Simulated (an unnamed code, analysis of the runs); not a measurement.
# (CH2)4 chain with amine ends, between Au electrodes: current against bias, fitted and tested on a withheld row

System: (CH2)4 chain with amine ends, between Au electrodes, 47 Au, 2 N, 4 C and 12 H in the cell. Electrodes: Au; the apex atoms were set 9.888 Å apart; the free molecule is NCCCCN. Cell as run: a = 8.825, b = 8.825, c = 23.963 Å, angles 90.0, 90.0, 60.0°, 65 atoms. From the study “A single-molecule junction: (CH2)4 chain with amine ends, between Au (111) faces with adatoms”.

Method: DFT PBE, plane waves, PAW; relaxation of a junction, electrodes held but for their tips; Landauer integrals over the computed T(E), interpolated linearly between its energies (unnamed code). Semilocal functionals put a molecule's frontier levels too near the Fermi level, so conductances off resonance usually come out too high. The mesh of 4 × 4 points across the current is coarse: where the lead's channel count steps, T(E) can show bumps that belong to the mesh. The free region is short: held atoms still bear up to 0.5 eV/Å after a relaxation. Spin-orbit coupling is left out, which matters for the bands of heavy atoms. A cell with an odd number of electrons ran without spin; a level of the scatterer near the Fermi level could split if spin were allowed. The cutoff lies under the value recommended for these files.

Current from the zero-bias T(E). The two levels move by half the bias each and T(E) is held rigid.

Computed values, one withheld:

```
bias (V)  current (μA)
       0        0.0000
     0.1        0.0195
     0.2        0.0392
     0.3        0.0597
     0.4             ?
     0.5        0.1055
     0.6        0.1275
     0.7        0.1453
     0.8        0.1619
```

Q: Fit the rows given and predict the current at bias = 0.4 V.

**Law.** With a transmission fixed at zero bias and a window split evenly, the current is odd in the bias: the first term is the conductance and the next ones follow the change of the transmission across the window. In symbols, I = c1 V + c3 V³ + c5 V⁵, with current in μA.

**Fit.** Least squares on 7 rows gives c1 = 0.193402, c3 = 0.097073 and c5 = -0.131153.

```csv
bias (V),computed,fit,computed − fit
0.1,0.0195,0.01944,0.00006
0.2,0.0392,0.03942,-0.00022
0.3,0.0597,0.06032,-0.00062
0.5,0.1055,0.10474,0.00076
0.6,0.1275,0.12681,0.00069
0.7,0.1453,0.14663,-0.00133
0.8,0.1619,0.16145,0.00045
```

In this fit the linear term is a conductance of 0.0025 G₀ (G₀ = 77.48 μS).

**Prediction.** At bias = 0.4 V the law predicts 0.08223 μA. The computed value is 0.0817 μA, 0.00053 below the prediction (0.6 % of it). The row lies between fitted rows, so this is an interpolation. The miss is smaller than the rms residual of the fit, 0.00071.

The run (unnamed code, SCF, transmission and DOS, PBE, H12Au47C4N2, 65 atoms, k-mesh 4×4×1, cutoff 420 eV) took 66 min on 16 threads of Arm Neoverse V2, shared host.

[Logs are printed without paths, hosts, clocks, repeated set-up lines and the standing remarks that a program may print on its own settings, such as how far it seeks lower states.]

[Hosts, paths, dates, database ids (printed as entryN), source tags and the programs' standing remarks are cut or masked in the printed files.]
